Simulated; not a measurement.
## NiO in the rock-salt structure: trends of the computed U

Wanted: U for Ni in NiO in the rock-salt structure without fitting to experiment, with its cost and its spread between recipes.

Main program and level: unnamed code; functionals named at each step; plane waves, U on orthogonalised atomic orbitals unless named otherwise, collinear spin, no spin–orbit coupling.

Most raw output is cut from this account.

## (1) The starting structure

It takes space group Fm-3m (No. 225, cubic). The conventional cell has a = 4.146 Å, b = 4.146 Å, c = 4.146 Å, α = 90.00°, β = 90.00°, γ = 90.00°. Nearest to Ni lie 6 O at 2.07 Å. Nearest to O lie 6 Ni at 2.07 Å. rocksalt prototype, lattice guessed from radii. Farther neighbours and most contacts between anions are not listed.

This cell was built for the study (rocksalt prototype, lattice guessed from radii), not taken from an experiment; the compound need not form in this structure.

The parent cell was relaxed beforehand under LDA with U = 6 eV on Ni d, ortho-atomic projectors, from parallel moments.

## (2) The magnetic state

The response depends on the magnetic state, so a state is chosen first, with a typed U.

3 starts were run under PBEsol with U = 5.88 eV on Ni d, ortho-atomic projectors; the lowest per atom is taken, and its run is shown. Energies are taken at zero occupation width.

The input, input.yaml:

```yaml
crystal:
  lattice:
    - [0.0, 2.072863758, 2.072863758]
    - [2.072863758, 0.0, 2.072863758]
    - [4.145727516, 4.145727516, 0.0]
  atoms:
    - { symbol: Ni, position: [0.0, 0.0, 0.0], spin: 2.0 }
    - { symbol: Ni, position: [0.0, 0.0, 0.5], spin: -2.0 }
    - { symbol: O, position: [0.5, 0.5, 0.25] }
    - { symbol: O, position: [0.5, 0.5, 0.75] }
magnetization:
  spin_polarized: true
kpoints:
  mp_grid: { grid: [12, 12, 6] }
hamiltonian:
  xc: pbesol
  hubbard:
    sites: [{ species: Ni, l: d, u_eff: 5.88 }]
    projectors: ortho-atomic
scf:
  occupations: { method: fermi_dirac, width: 0.05 }
output:
  eigenvalues: true
  write_density: true
  write_potential: true
  elf: true
  volumetric_format: npy
```

Started as:

```bash
> dft run input.yaml --threads 4 --pin off --max-ram 8192MiB --backend cpu --events-out ev --progress --plain --runs-dir out
```

Wall time 6.2 s (4 threads of Arm Neoverse V2, shared host); peak memory 1.1 GiB; 23 s of CPU time.

```
                       start  atoms        final state  energy (meV an atom)
                  parallel +      2      ferromagnetic                  63.2
  compensated q=(0,0,1/2) +−      4  antiferromagnetic                   0.0
compensated q=(0,1/2,1/2) +−      4  antiferromagnetic                  70.2
```

Spin moment in the sphere by atom:

```csv
atom,spin moment in the sphere (μB)
Ni1,1.63
Ni2,-1.63
O3,0.00
O4,0.00
```

Spin density of the compensated q=(0,0,1/2) +− start:

Spin density in the ac plane at fractional y = 0.000, with atoms of Ni within 0.2 Å of it.

Ten even steps from '0' (-6.9 e/Å³) to '9' (6.9 e/Å³):
```
886555544455556
666555544445555
555555544444555
555555544444455
555555544444445
555555544555444
544444445555554
454444445555555
455544455444444
445555555444444
444555555444444
444455555444444
344445555444433
134444555444431
013444555544431
113444455544443
333444455554444
444444455555444
444444455555544
444444455555554
444444455444555
455555554444445
545555554444444
544455544555555
554444444555555
555444444555555
555544444555555
655554444555566
865555444555568
986555444455568
```
Columns run along a (2.9 Å), rows up along c (5.9 Å). Atoms in or near the plane, at fractional coordinates: Ni at (0.00, 0.00), Ni at (0.00, 0.50).

## (3) PBE, q-mesh 3×3×3, isotropic strain to volume × 1.04

A change of volume alters both the overlap and the screening, so U need not stay put.

The cell differs from that of the last finished run.

The input, input.yaml:

```yaml
crystal:
  lattice:
    - [0.0, 2.1001414093, 2.1001414093]
    - [2.1001414093, 0.0, 2.1001414093]
    - [4.2002828185, 4.2002828185, 0.0]
  atoms:
    - { symbol: Ni, position: [0.0, 0.0, 0.0], spin: 1.8 }
    - { symbol: Ni, position: [0.0, 0.0, 0.5], spin: -1.8 }
    - { symbol: O, position: [0.5, 0.5, 0.25] }
    - { symbol: O, position: [0.5, 0.5, 0.75] }
magnetization:
  spin_polarized: true
kpoints:
  mp_grid: { grid: [9, 9, 9] }
hamiltonian:
  xc: pbe
  hubbard:
    sites: [{ species: Ni, l: d, u_eff: linear-response }]
    projectors: ortho-atomic
    lr: { qmesh: [3, 3, 3] }
scf:
  occupations: { method: fermi_dirac, width: 0.05 }
output:
  eigenvalues: true
```

Run time: 3.6 min. Hardware: 4 threads; peak memory 1.5 GiB.

Site by site:

```
site  electrons  χ₀ (1/eV)  χ (1/eV)  U (eV)
 Ni1      8.486    -0.2751  -0.09713    6.61
 Ni2      8.486    -0.2751  -0.09713    6.61
```

For Ni1 the on-site elements alone give 1/χ₀ − 1/χ = 6.66 eV, the inverses of the full matrices 6.60 eV, and the program reports 6.61 eV, after an interpolation towards a dense mesh that it makes on unshifted meshes and on single cells of several shells. The state, moments and gap printed next belong to the closing SCF at this U.

Read from the output:

- magnetization: 0 μB
- final state: antiferromagnetic
- largest moment: 1.682 μB

U on Ni is 6.61 eV.

## (4) PBE, q-mesh 3×3×3, from U = 6 eV

The response is now measured on a state that already has a U. Where the value that comes out equals the one put in, U is self-consistent.

input.yaml, the sections that differ from step 3:

```yaml
crystal:
  lattice:
    - [0.0, 2.072863758, 2.072863758]
    - [2.072863758, 0.0, 2.072863758]
    - [4.145727516, 4.145727516, 0.0]
  atoms:
    - { symbol: Ni, position: [0.0, 0.0, 0.0], spin: 1.8 }
    - { symbol: Ni, position: [0.0, 0.0, 0.5], spin: -1.8 }
    - { symbol: O, position: [0.5, 0.5, 0.25] }
    - { symbol: O, position: [0.5, 0.5, 0.75] }
hamiltonian:
  xc: pbe
  hubbard:
    sites: [{ species: Ni, l: d, u_eff: linear-response, starting_u: 6.0 }]
    projectors: ortho-atomic
    lr: { qmesh: [3, 3, 3] }
# magnetization, kpoints, scf, output: as in step 3
```

It took 2.4 min on 4 threads; peak memory 1.5 GiB.

Site by site:

```csv
site,electrons,χ₀ (1/eV),χ (1/eV),U (eV)
Ni1,8.320,-0.09509,-0.06269,5.43
Ni2,8.320,-0.09509,-0.06269,5.43
```

For Ni1 the on-site elements alone give 1/χ₀ − 1/χ = 5.43 eV, the inverses of the full matrices 5.43 eV, and the program reports 5.43 eV. The state, moments and gap printed next belong to the closing SCF at this U.

Read from the output:

```yaml
magnetization: 0 μB
final_state: antiferromagnetic
largest_moment: 1.633 μB
```

U on Ni is 5.43 eV. No earlier run differs from this one in a single respect, so no shift is read off.

## (5) PBE, q-mesh 3×3×3, isotropic strain to volume × 0.96

The cell differs from that of the last finished run.

input.yaml, the sections that differ from step 4:

```yaml
crystal:
  lattice:
    - [0.0, 2.0448486514, 2.0448486514]
    - [2.0448486514, 0.0, 2.0448486514]
    - [4.0896973027, 4.0896973027, 0.0]
  atoms:
    - { symbol: Ni, position: [0.0, 0.0, 0.0], spin: 1.8 }
    - { symbol: Ni, position: [0.0, 0.0, 0.5], spin: -1.8 }
    - { symbol: O, position: [0.5, 0.5, 0.25] }
    - { symbol: O, position: [0.5, 0.5, 0.75] }
hamiltonian:
  xc: pbe
  hubbard:
    sites: [{ species: Ni, l: d, u_eff: linear-response }]
    projectors: ortho-atomic
    lr: { qmesh: [3, 3, 3] }
# magnetization, kpoints, scf, output: as in step 4
```

The job ended after 3.3 min (4 threads; peak memory 1.4 GiB; 13 min of CPU time).

The response of each shell:

| site | electrons | χ₀ (1/eV) | χ (1/eV) | U (eV) |
| --- | --- | --- | --- | --- |
| Ni1 | 8.505 | -0.2776 | -0.09478 | 6.89 |
| Ni2 | 8.505 | -0.2776 | -0.09478 | 6.89 |

For Ni1 the on-site elements alone give 1/χ₀ − 1/χ = 6.95 eV, the inverses of the full matrices 6.87 eV, and the program reports 6.89 eV, after an interpolation towards a dense mesh that it makes on unshifted meshes and on single cells of several shells. The state, moments and gap printed next belong to the closing SCF at this U.

This step gave:

```yaml
magnetization: 0 μB
final_state: antiferromagnetic
largest_moment: 1.659 μB
```

U on Ni is 6.89 eV here against 6.61 eV (+4 %) in the run that differs in the volume alone (PBE, q-mesh 3×3×3, isotropic strain to volume × 1.04), at 0.89 times its CPU time.

## (6) LDA, q-mesh 3×3×3

U mends what the functional lacks, so it depends on the functional.

input.yaml, the sections that differ from step 5:

```yaml
crystal:
  lattice:
    - [0.0, 2.072863758, 2.072863758]
    - [2.072863758, 0.0, 2.072863758]
    - [4.145727516, 4.145727516, 0.0]
  atoms:
    - { symbol: Ni, position: [0.0, 0.0, 0.0], spin: 1.8 }
    - { symbol: Ni, position: [0.0, 0.0, 0.5], spin: -1.8 }
    - { symbol: O, position: [0.5, 0.5, 0.25] }
    - { symbol: O, position: [0.5, 0.5, 0.75] }
hamiltonian:
  xc: lda
  hubbard:
    sites: [{ species: Ni, l: d, u_eff: linear-response }]
    projectors: ortho-atomic
    lr: { qmesh: [3, 3, 3] }
# magnetization, kpoints, scf, output: as in step 5
```

The job ended after 3.5 min (4 threads; peak memory 1.5 GiB; 14 min of CPU time).

Bare and screened response, and U:

| site | electrons | χ₀ (1/eV) | χ (1/eV) | U (eV) |
| --- | --- | --- | --- | --- |
| Ni1 | 8.549 | -0.4323 | -0.1002 | 7.62 |
| Ni2 | 8.549 | -0.4323 | -0.1002 | 7.62 |

For Ni1 the on-site elements alone give 1/χ₀ − 1/χ = 7.66 eV, the inverses of the full matrices 7.59 eV, and the program reports 7.62 eV, after an interpolation towards a dense mesh that it makes on unshifted meshes and on single cells of several shells. The state, moments and gap printed next belong to the closing SCF at this U.

This step gave:

| Item | Value |
| --- | --- |
| magnetization | 0 μB |
| final state | antiferromagnetic |
| largest moment | 1.649 μB |

U on Ni is 7.62 eV. No earlier run differs from this one in a single respect, so no shift is read off.

## (7) r²SCAN, q-mesh 3×3×3

Changes to input.yaml since step 6:

```diff
@@ -15,3 +15,3 @@
 hamiltonian:
-  xc: lda
+  xc: r2scan
   hubbard:
```

Elapsed: 0.02 s, on 4 threads; peak memory 0.031 GiB.

The program refused the input before any cycle.

The program's message: “Error: hamiltonian.hubbard.lr.qmesh with hamiltonian.xc: <meta-GGA that reads τ> with magnetization.spin_polarized: true — the response kernel under a τ-dependent (meta-GGA) functional is the unpolari …”

## (8) PBE, q-mesh 3×3×3, isotropic strain to volume × 1.08

The cell differs from that of the last finished run.

input.yaml, the sections that differ from step 7:

```yaml
crystal:
  lattice:
    - [0.0, 2.1267283002, 2.1267283002]
    - [2.1267283002, 0.0, 2.1267283002]
    - [4.2534566003, 4.2534566003, 0.0]
  atoms:
    - { symbol: Ni, position: [0.0, 0.0, 0.0], spin: 1.8 }
    - { symbol: Ni, position: [0.0, 0.0, 0.5], spin: -1.8 }
    - { symbol: O, position: [0.5, 0.5, 0.25] }
    - { symbol: O, position: [0.5, 0.5, 0.75] }
hamiltonian:
  xc: pbe
  hubbard:
    sites: [{ species: Ni, l: d, u_eff: linear-response }]
    projectors: ortho-atomic
    lr: { qmesh: [3, 3, 3] }
# magnetization, kpoints, scf, output: as in step 7
```

The job ended after 4.4 min (4 threads; peak memory 1.6 GiB; 17 min of CPU time).

The response of each shell:

```
site  electrons  χ₀ (1/eV)  χ (1/eV)  U (eV)
 Ni1      8.478    -0.2749  -0.09829    6.49
 Ni2      8.478    -0.2749  -0.09829    6.49
```

For Ni1 the on-site elements alone give 1/χ₀ − 1/χ = 6.54 eV, the inverses of the full matrices 6.48 eV, and the program reports 6.49 eV. The state, moments and gap printed next belong to the closing SCF at this U.

Read from the output:

```yaml
magnetization: 0 μB
final_state: antiferromagnetic
largest_moment: 1.692 μB
```

U on Ni is 6.49 eV here against 6.89 eV (-6 %) in the run that differs in the volume alone (PBE, q-mesh 3×3×3, isotropic strain to volume × 0.96), at 1.4 times its CPU time.

## (9) PBE, q-mesh 3×3×3, from U = 4.5 eV

input.yaml, the sections that differ from step 8:

```yaml
crystal:
  lattice:
    - [0.0, 2.072863758, 2.072863758]
    - [2.072863758, 0.0, 2.072863758]
    - [4.145727516, 4.145727516, 0.0]
  atoms:
    - { symbol: Ni, position: [0.0, 0.0, 0.0], spin: 1.8 }
    - { symbol: Ni, position: [0.0, 0.0, 0.5], spin: -1.8 }
    - { symbol: O, position: [0.5, 0.5, 0.25] }
    - { symbol: O, position: [0.5, 0.5, 0.75] }
hamiltonian:
  xc: pbe
  hubbard:
    sites: [{ species: Ni, l: d, u_eff: linear-response, starting_u: 4.5 }]
    projectors: ortho-atomic
    lr: { qmesh: [3, 3, 3] }
# magnetization, kpoints, scf, output: as in step 8
```

It took 2.5 min on 4 threads; peak memory 1.5 GiB; 9.7 min of CPU time.

Site by site:

```
site  electrons  χ₀ (1/eV)  χ (1/eV)  U (eV)
 Ni1      8.362    -0.1157  -0.06996    5.64
 Ni2      8.362    -0.1157  -0.06996    5.64
```

For Ni1 the on-site elements alone give 1/χ₀ − 1/χ = 5.65 eV, the inverses of the full matrices 5.64 eV, and the program reports 5.64 eV. The state, moments and gap printed next belong to the closing SCF at this U.

This step gave:

* magnetization: 0 μB
* final state: antiferromagnetic
* largest moment: 1.639 μB

U on Ni is 5.64 eV here against 5.43 eV (+4 %) in the run that differs in the starting U alone (PBE, q-mesh 3×3×3, from U = 6 eV), at 1.0 times its CPU time.

## (10) PBE, q-mesh 3×3×3, from U = 1.5 eV

Changes to input.yaml since step 9:

```diff
@@ -17,3 +17,3 @@
   hubbard:
-    sites: [{ species: Ni, l: d, u_eff: linear-response, starting_u: 4.5 }]
+    sites: [{ species: Ni, l: d, u_eff: linear-response, starting_u: 1.5 }]
     projectors: ortho-atomic
```

Wall time 2.9 min (4 threads); peak memory 1.5 GiB; 11 min of CPU time.

Bare and screened response, and U:

```
site  electrons  χ₀ (1/eV)  χ (1/eV)  U (eV)
 Ni1      8.449    -0.1851  -0.08552    6.26
 Ni2      8.449    -0.1851  -0.08552    6.26
```

For Ni1 the on-site elements alone give 1/χ₀ − 1/χ = 6.29 eV, the inverses of the full matrices 6.25 eV, and the program reports 6.26 eV, after an interpolation towards a dense mesh that it makes on unshifted meshes and on single cells of several shells. The state, moments and gap printed next belong to the closing SCF at this U.

Read from the output:

```yaml
magnetization: 0 μB
final_state: antiferromagnetic
largest_moment: 1.657 μB
```

U on Ni is 6.26 eV here against 5.64 eV (+11 %) in the run that differs in the starting U alone (PBE, q-mesh 3×3×3, from U = 4.5 eV), at 1.2 times its CPU time.

## (11) PBE, q-mesh 3×3×3, isotropic strain to volume × 0.92

The cell differs from that of the last finished run.

input.yaml, the sections that differ from step 10:

```yaml
crystal:
  lattice:
    - [0.0, 2.0160441293, 2.0160441293]
    - [2.0160441293, 0.0, 2.0160441293]
    - [4.0320882586, 4.0320882586, 0.0]
  atoms:
    - { symbol: Ni, position: [0.0, 0.0, 0.0], spin: 1.8 }
    - { symbol: Ni, position: [0.0, 0.0, 0.5], spin: -1.8 }
    - { symbol: O, position: [0.5, 0.5, 0.25] }
    - { symbol: O, position: [0.5, 0.5, 0.75] }
hamiltonian:
  xc: pbe
  hubbard:
    sites: [{ species: Ni, l: d, u_eff: linear-response }]
    projectors: ortho-atomic
    lr: { qmesh: [3, 3, 3] }
# magnetization, kpoints, scf, output: as in step 10
```

Wall time 3.1 min (4 threads); peak memory 1.4 GiB; 12 min of CPU time.

Site by site:

```
site  electrons  χ₀ (1/eV)  χ (1/eV)  U (eV)
 Ni1      8.516    -0.2798  -0.09356    7.05
 Ni2      8.516    -0.2798  -0.09356    7.05
```

For Ni1 the on-site elements alone give 1/χ₀ − 1/χ = 7.11 eV, the inverses of the full matrices 7.03 eV, and the program reports 7.05 eV, after an interpolation towards a dense mesh that it makes on unshifted meshes and on single cells of several shells. The state, moments and gap printed next belong to the closing SCF at this U.

This step gave:

```yaml
magnetization: 0 μB
final_state: antiferromagnetic
largest_moment: 1.646 μB
```

U on Ni is 7.05 eV here against 6.49 eV (+9 %) in the run that differs in the volume alone (PBE, q-mesh 3×3×3, isotropic strain to volume × 1.08), at 0.71 times its CPU time.

## (12) PBE, q-mesh 3×3×3, 0.25 holes a magnetic atom

Added charge changes the screening, and the filling of the shell where it goes there.

input.yaml, the sections that differ from step 11:

```yaml
crystal:
  lattice:
    - [0.0, 2.072863758, 2.072863758]
    - [2.072863758, 0.0, 2.072863758]
    - [4.145727516, 4.145727516, 0.0]
  atoms:
    - { symbol: Ni, position: [0.0, 0.0, 0.0], spin: 1.8 }
    - { symbol: Ni, position: [0.0, 0.0, 0.5], spin: -1.8 }
    - { symbol: O, position: [0.5, 0.5, 0.25] }
    - { symbol: O, position: [0.5, 0.5, 0.75] }
total_charge: 0.5
scf:
  occupations: { method: fermi_dirac, width: 0.1 }
# magnetization, kpoints, hamiltonian, output: as in step 11
```

Run time: 3.8 min. Hardware: 4 threads; peak memory 1.5 GiB.

Site by site:

| site | electrons | χ₀ (1/eV) | χ (1/eV) | U (eV) |
| --- | --- | --- | --- | --- |
| Ni1 | 8.361 | -1.203 | -0.1292 | 6.92 |
| Ni2 | 8.361 | -1.203 | -0.1292 | 6.92 |

For Ni1 the on-site elements alone give 1/χ₀ − 1/χ = 6.91 eV, the inverses of the full matrices 6.87 eV, and the program reports 6.92 eV, after an interpolation towards a dense mesh that it makes on unshifted meshes and on single cells of several shells. The state, moments and gap printed next belong to the closing SCF at this U.

Read from the output:

| Item | Value |
| --- | --- |
| magnetization | 0 μB |
| final state | antiferromagnetic |
| largest moment | 1.668 μB |

U on Ni is 6.92 eV. No earlier run differs from this one in a single respect, so no shift is read off.

## (13) PBE, q-mesh 3×3×3, 0.25 electrons a magnetic atom

Changes to input.yaml since step 12:

```diff
@@ -12,3 +12,3 @@
   spin_polarized: true
-total_charge: 0.5
+total_charge: -0.5
 kpoints:
```

The job ended after 5.2 min (4 threads; peak memory 2.8 GiB; 21 min of CPU time).

The response of each shell:

```
site  electrons  χ₀ (1/eV)  χ (1/eV)  U (eV)
 Ni1      8.648    -0.8557   -0.1254    6.86
 Ni2      8.648    -0.8557   -0.1254    6.86
```

For Ni1 the on-site elements alone give 1/χ₀ − 1/χ = 6.80 eV, the inverses of the full matrices 6.78 eV, and the program reports 6.86 eV, after an interpolation towards a dense mesh that it makes on unshifted meshes and on single cells of several shells. The state, moments and gap printed next belong to the closing SCF at this U.

This step gave:

```yaml
magnetization: -0.491 μB
final_state: ferrimagnetic
largest_moment: 1.623 μB
```

The Ni sites end unlike, with moments from 1.25 to 1.62 μB.

U on Ni is 6.86 eV here against 6.92 eV (-0.8 %) in the run that differs in the filling alone (PBE, q-mesh 3×3×3, 0.25 holes a magnetic atom), at 1.4 times its CPU time. The responses were measured on unlike states (moments lost against chosen order), so the shift is not from that alone.

The run lost its typed moments on the way, so U belongs to another state than the closing one.

The run warns that the state on which the response was measured is in doubt.

## (14) PBE, q-mesh 3×3×3, from U = 3 eV

input.yaml, the sections that differ from step 13:

```yaml
hamiltonian:
  xc: pbe
  hubbard:
    sites: [{ species: Ni, l: d, u_eff: linear-response, starting_u: 3.0 }]
    projectors: ortho-atomic
    lr: { qmesh: [3, 3, 3] }
scf:
  occupations: { method: fermi_dirac, width: 0.05 }
# crystal, magnetization, kpoints, output: as in step 13
# total_charge: removed
```

Wall time 2.6 min (4 threads); peak memory 1.5 GiB; 10 min of CPU time.

The response of each shell:

```
site  electrons  χ₀ (1/eV)  χ (1/eV)  U (eV)
 Ni1      8.405    -0.1428  -0.07735    5.91
 Ni2      8.405    -0.1428  -0.07735    5.91
```

For Ni1 the on-site elements alone give 1/χ₀ − 1/χ = 5.92 eV, the inverses of the full matrices 5.90 eV, and the program reports 5.91 eV. The state, moments and gap printed next belong to the closing SCF at this U.

Numbers from this step:

| Property | Result |
| --- | --- |
| magnetization | 0 μB |
| final state | antiferromagnetic |
| largest moment | 1.647 μB |

U on Ni is 5.91 eV here against 6.26 eV (-6 %) in the run that differs in the starting U alone (PBE, q-mesh 3×3×3, from U = 1.5 eV), at 0.90 times its CPU time.

(Continued in part 2 of 2.)

[Logs and program files are shortened in this print: banners, set-up blocks, solver, clock and traceback lines can be left out without a mark of their own.]

[Logs are printed without paths, hosts, clocks, repeated set-up lines and the standing remarks that a program may print on its own settings, such as how far it seeks lower states.]

[Hosts, paths, dates, database ids (printed as entryN), source tags and the programs' standing remarks are cut or masked in the printed files.]

[Where a cell is said to come from a database of computed structures, the database is the Materials Project.]
